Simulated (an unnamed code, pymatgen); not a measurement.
# AgGeI₃: diffraction from a script

Aim: the powder lines of AgGeI3, from the structure by a short script. The structure is made up (other elements in a known structure type) and was relaxed with DFT (r2SCAN) in that symmetry; it need not be stable.

Library: pymatgen 2026.9.24; kinematic powder X-ray diffraction, neutral independent atoms without anomalous dispersion, Lorentz-polarisation factor of an unpolarised beam without monochromator. For the neutron runs: kinematic powder neutron diffraction, constant wavelength, bound coherent scattering lengths of natural elements, Lorentz factor 1/(sin² θ cos θ), nuclear scattering alone.

## Run 1: Cu Kα (mean) X-rays, λ = 1.54184 Å

Contents of sample.cif:

```cif
data_sample
_cell_length_a 8.80539
_cell_length_b 8.80539
_cell_length_c 11.54898
_cell_angle_alpha 90.0000
_cell_angle_beta 90.0000
_cell_angle_gamma 120.0000
_space_group_name_H-M_alt 'R3m'
_space_group_IT_number 160
loop_
_space_group_symop_operation_xyz
  'x,y,z'
  '-y,x-y,z'
  '-x+y,-x,z'
  '-y,-x,z'
  '-x+y,y,z'
  'x,x-y,z'
  'x+666667/1000000,y+333333/1000000,z+333333/1000000'
  '-y+666667/1000000,x-y+333333/1000000,z+333333/1000000'
  '-x+y+666667/1000000,-x+333333/1000000,z+333333/1000000'
  '-y+666667/1000000,-x+333333/1000000,z+333333/1000000'
  '-x+y+666667/1000000,y+333333/1000000,z+333333/1000000'
  'x+666667/1000000,x-y+333333/1000000,z+333333/1000000'
  'x+333333/1000000,y+666667/1000000,z+666667/1000000'
  '-y+333333/1000000,x-y+666667/1000000,z+666667/1000000'
  '-x+y+333333/1000000,-x+666667/1000000,z+666667/1000000'
  '-y+333333/1000000,-x+666667/1000000,z+666667/1000000'
  '-x+y+333333/1000000,y+666667/1000000,z+666667/1000000'
  'x+333333/1000000,x-y+666667/1000000,z+666667/1000000'
loop_
_atom_site_label
_atom_site_type_symbol
_atom_site_fract_x
_atom_site_fract_y
_atom_site_fract_z
_atom_site_occupancy
  I1 I 0.48489 0.51511 0.06986 1
  Ag1 Ag 0.333333 0.666667 0.43448 1
  Ge1 Ge 0.333333 0.666667 0.19393 1
```

File run.py:

```python
from pymatgen.analysis.diffraction.xrd import XRDCalculator
from pymatgen.io.cif import CifParser

s = CifParser("sample.cif", occupancy_tolerance=1.01).parse_structures(primitive=False)[0]
print(s.composition.formula, "|", len(s), "sites | density %.3f g/cm^3" % s.density)
calc = XRDCalculator(wavelength="CuKa")
pat = calc.get_pattern(s, two_theta_range=(10, 45))
print("two_theta,d_spacing,intensity,reflections")
for tt, d, i, hkls in zip(pat.x, pat.d_hkls, pat.y, pat.hkls):
    if i < 1:
        continue
    print(f"{tt:.3f},{d:.4f},{i:.2f}," + " ".join("(" + " ".join(map(str, h["hkl"])) + ")x%d" % h["multiplicity"] for h in hkls))
```

```console
$ python run.py
```

```text
Ag3 Ge3 I9 | 15 sites | density 3.605 g/cm^3
two_theta,d_spacing,intensity,reflections
13.916,6.3636,100.00,(1 0 -1 1)x12
19.281,4.6035,19.30,(1 0 -1 2)x12
20.169,4.4027,3.95,(2 -1 -1 0)x6
23.104,3.8497,33.87,(0 0 0 3)x2
24.588,3.6206,33.25,(2 0 -2 1)x12
28.043,3.1818,38.11,(2 0 -2 2)x12
30.854,2.8980,9.89,(2 -1 -1 3)x12
32.005,2.7965,39.49,(3 -1 -2 1)x24
33.178,2.7002,4.27,(1 0 -1 4)x12
34.788,2.5788,13.32,(3 -1 -2 2)x24
35.310,2.5419,3.92,(3 0 -3 0)x6
39.136,2.3018,28.66,(2 0 -2 4)x12
40.820,2.2106,7.94,(1 0 -1 5)x12
41.000,2.2013,32.32,(4 -2 -2 0)x6
42.623,2.1212,8.74,(3 0 -3 3)x12
43.501,2.0804,7.97,(4 -1 -3 1)x24
44.412,2.0398,13.79,(3 -1 -2 4)x24
```

Run time: 0.72 s on 4 threads of AMD EPYC 9R45 (Zen 5), with other jobs on the host, peak memory 0.17 GiB.

17 lines are printed; the strongest is 101 at 13.92° (d = 6.364 Å).

## Run 2: Cu Kα (mean) X-rays, λ = 1.54184 Å

Changes to sample.cif:

```diff
@@ -38 +38,2 @@
-  Ag1 Ag 0.333333 0.666667 0.43448 1
+  Ag1 Ag 0.333333 0.666667 0.43448 0.95
+  Au1 Au 0.333333 0.666667 0.43448 0.05
```

```console
$ python run.py
```

```text
Ag2.85 Ge3 Au0.15 I9 | 15 sites | density 3.634 g/cm^3
two_theta,d_spacing,intensity,reflections
13.916,6.3636,100.00,(1 0 -1 1)x12
19.281,4.6035,19.73,(1 0 -1 2)x12
20.169,4.4027,4.33,(2 -1 -1 0)x6
23.104,3.8497,33.94,(0 0 0 3)x2
24.588,3.6206,32.74,(2 0 -2 1)x12
28.043,3.1818,36.84,(2 0 -2 2)x12
30.854,2.8980,9.76,(2 -1 -1 3)x12
32.005,2.7965,39.84,(3 -1 -2 1)x24
33.178,2.7002,4.40,(1 0 -1 4)x12
34.788,2.5788,13.72,(3 -1 -2 2)x24
35.310,2.5419,3.94,(3 0 -3 0)x6
39.136,2.3018,28.54,(2 0 -2 4)x12
40.820,2.2106,8.09,(1 0 -1 5)x12
41.000,2.2013,32.36,(4 -2 -2 0)x6
42.623,2.1212,8.58,(3 0 -3 3)x12
43.501,2.0804,8.03,(4 -1 -3 1)x24
44.412,2.0398,13.98,(3 -1 -2 4)x24
```

Time and hardware: 0.73 s on 4 threads of AMD EPYC 9R45 (Zen 5), on a shared host, peak memory 0.17 GiB.

17 lines are printed; the strongest is 101 at 13.92° (d = 6.364 Å), with Au in place of Ag, at the fixed cell, x = 0.05.

## Run 3: Cu Kα (mean) X-rays, λ = 1.54184 Å

Changes to sample.cif:

```diff
@@ -38,2 +38,2 @@
-  Ag1 Ag 0.333333 0.666667 0.43448 0.95
-  Au1 Au 0.333333 0.666667 0.43448 0.05
+  Ag1 Ag 0.333333 0.666667 0.43448 0.9
+  Au1 Au 0.333333 0.666667 0.43448 0.1
```

```console
$ python run.py
```

```text
Ag2.7 Ge3 Au0.3 I9 | 15 sites | density 3.662 g/cm^3
two_theta,d_spacing,intensity,reflections
13.916,6.3636,100.00,(1 0 -1 1)x12
19.281,4.6035,20.17,(1 0 -1 2)x12
20.169,4.4027,4.72,(2 -1 -1 0)x6
23.104,3.8497,34.00,(0 0 0 3)x2
24.588,3.6206,32.25,(2 0 -2 1)x12
28.043,3.1818,35.61,(2 0 -2 2)x12
30.854,2.8980,9.65,(2 -1 -1 3)x12
32.005,2.7965,40.17,(3 -1 -2 1)x24
33.178,2.7002,4.53,(1 0 -1 4)x12
34.788,2.5788,14.10,(3 -1 -2 2)x24
35.310,2.5419,3.97,(3 0 -3 0)x6
39.136,2.3018,28.42,(2 0 -2 4)x12
40.820,2.2106,8.23,(1 0 -1 5)x12
41.000,2.2013,32.38,(4 -2 -2 0)x6
42.623,2.1212,8.43,(3 0 -3 3)x12
43.501,2.0804,8.09,(4 -1 -3 1)x24
44.412,2.0398,14.16,(3 -1 -2 4)x24
```

It took 0.76 s on 4 threads of AMD EPYC 9R45 (Zen 5), with other jobs on the host, peak memory 0.17 GiB.

17 lines are printed; the strongest is 101 at 13.92° (d = 6.364 Å), with Au in place of Ag, at the fixed cell, x = 0.1.

## Run 4: Cu Kα (mean) X-rays, λ = 1.54184 Å

Changes to sample.cif:

```diff
@@ -38,2 +38,2 @@
-  Ag1 Ag 0.333333 0.666667 0.43448 0.9
-  Au1 Au 0.333333 0.666667 0.43448 0.1
+  Ag1 Ag 0.333333 0.666667 0.43448 0.7
+  Au1 Au 0.333333 0.666667 0.43448 0.3
```

```console
$ python run.py
```

```text
Ag2.1 Ge3 Au0.9 I9 | 15 sites | density 3.777 g/cm^3
two_theta,d_spacing,intensity,reflections
13.916,6.3636,100.00,(1 0 -1 1)x12
19.281,4.6035,21.92,(1 0 -1 2)x12
20.169,4.4027,6.37,(2 -1 -1 0)x6
23.104,3.8497,34.12,(0 0 0 3)x2
24.588,3.6206,30.42,(2 0 -2 1)x12
28.043,3.1818,31.00,(2 0 -2 2)x12
30.854,2.8980,9.37,(2 -1 -1 3)x12
32.005,2.7965,41.35,(3 -1 -2 1)x24
33.178,2.7002,5.06,(1 0 -1 4)x12
34.788,2.5788,15.60,(3 -1 -2 2)x24
35.310,2.5419,4.11,(3 0 -3 0)x6
39.136,2.3018,27.87,(2 0 -2 4)x12
40.820,2.2106,8.75,(1 0 -1 5)x12
41.000,2.2013,32.35,(4 -2 -2 0)x6
42.623,2.1212,7.93,(3 0 -3 3)x12
43.501,2.0804,8.35,(4 -1 -3 1)x24
44.412,2.0398,14.83,(3 -1 -2 4)x24
```

Time and hardware: 0.75 s on 4 threads of AMD EPYC 9R45 (Zen 5), with other jobs on the host, peak memory 0.17 GiB.

17 lines are printed; the strongest is 101 at 13.92° (d = 6.364 Å), with Au in place of Ag, at the fixed cell, x = 0.3.

## Run 5: neutrons of λ = 1.1545 Å

Changes to sample.cif:

```diff
@@ -38,2 +38 @@
-  Ag1 Ag 0.333333 0.666667 0.43448 0.7
-  Au1 Au 0.333333 0.666667 0.43448 0.3
+  Ag1 Ag 0.333333 0.666667 0.43448 1
```

run.py:

```python
from pymatgen.analysis.diffraction.neutron import NDCalculator
from pymatgen.io.cif import CifParser

s = CifParser("sample.cif", occupancy_tolerance=1.01).parse_structures(primitive=False)[0]
print(s.composition.formula, "|", len(s), "sites | density %.3f g/cm^3" % s.density)
calc = NDCalculator(wavelength=1.1545)
pat = calc.get_pattern(s, two_theta_range=(0, 40))
print("2theta      d       I   hkl x multiplicity")
for tt, d, i, hkls in zip(pat.x, pat.d_hkls, pat.y, pat.hkls):
    if i >= 0.1:
        print("%7.3f %7.4f %7.2f  " % (tt, d, i) + " ".join("(" + " ".join(map(str, h["hkl"])) + ")x%d" % h["multiplicity"] for h in hkls))
```

```console
$ python run.py
```

```text
Ag3 Ge3 I9 | 15 sites | density 3.605 g/cm^3
2theta      d       I   hkl x multiplicity
 10.409  6.3636  100.00  (1 0 -1 1)x12
 14.407  4.6035    3.53  (1 0 -1 2)x12
 15.068  4.4027   17.83  (2 -1 -1 0)x6
 17.248  3.8497   16.59  (0 0 0 3)x2
 18.348  3.6206    5.89  (2 0 -2 1)x12
 20.905  3.1818   34.07  (2 0 -2 2)x12
 22.979  2.8980   21.16  (2 -1 -1 3)x12
 23.825  2.7965   46.64  (3 -1 -2 1)x24
 24.688  2.7002    9.46  (1 0 -1 4)x12
 25.869  2.5788    2.65  (3 -1 -2 2)x24
 26.252  2.5419    7.40  (3 0 -3 0)x6
 29.048  2.3018   34.73  (2 0 -2 4)x12
 30.274  2.2106   11.46  (1 0 -1 5)x12
 30.404  2.2013   42.79  (4 -2 -2 0)x6
 31.582  2.1212   15.92  (3 0 -3 3)x12
 32.219  2.0804   17.65  (4 -1 -3 1)x24
 32.878  2.0398   26.02  (3 -1 -2 4)x24
 33.795  1.9860    0.67  (4 -1 -3 2)x24
 33.979  1.9756    5.43  (2 0 -2 5)x12
 34.903  1.9248    4.48  (0 0 0 6)x2
 35.164  1.9110   21.56  (4 -2 -2 3)x12
 35.744  1.8810    1.13  (4 0 -4 1)x12
 37.189  1.8103    9.41  (4 0 -4 2)x12
 37.358  1.8024   22.96  (3 -1 -2 5)x24
 38.211  1.7636    1.10  (2 -1 -1 6)x12
 38.990  1.7297   17.05  (5 -2 -3 1)x24
 39.550  1.7062    8.28  (4 -1 -3 4)x24
```

Time and hardware: 0.73 s on 4 threads of AMD EPYC 9R45 (Zen 5), on a shared host, peak memory 0.17 GiB.

27 lines are printed; the strongest is 101 at 10.41° (d = 6.364 Å).

**Reading.** The cell of run 1 is trigonal, R3m. All indices obey -h+k+l=3n, so the lattice is rhombohedrally centred (R). The space group sets no further condition on zones or rows. Absences alone leave R3, R-3, R32, R3m and R-3m; intensities must choose among them. pymatgen writes hexagonal indices with four numbers and prints one member of each family of equal d, which need not be the member that the centring allows; its multiplicities count absent members too.

[Logs are printed without paths, hosts, clocks, repeated set-up lines and the standing remarks that a program may print on its own settings, such as how far it seeks lower states.]

[A formula made up here can match a known compound.]
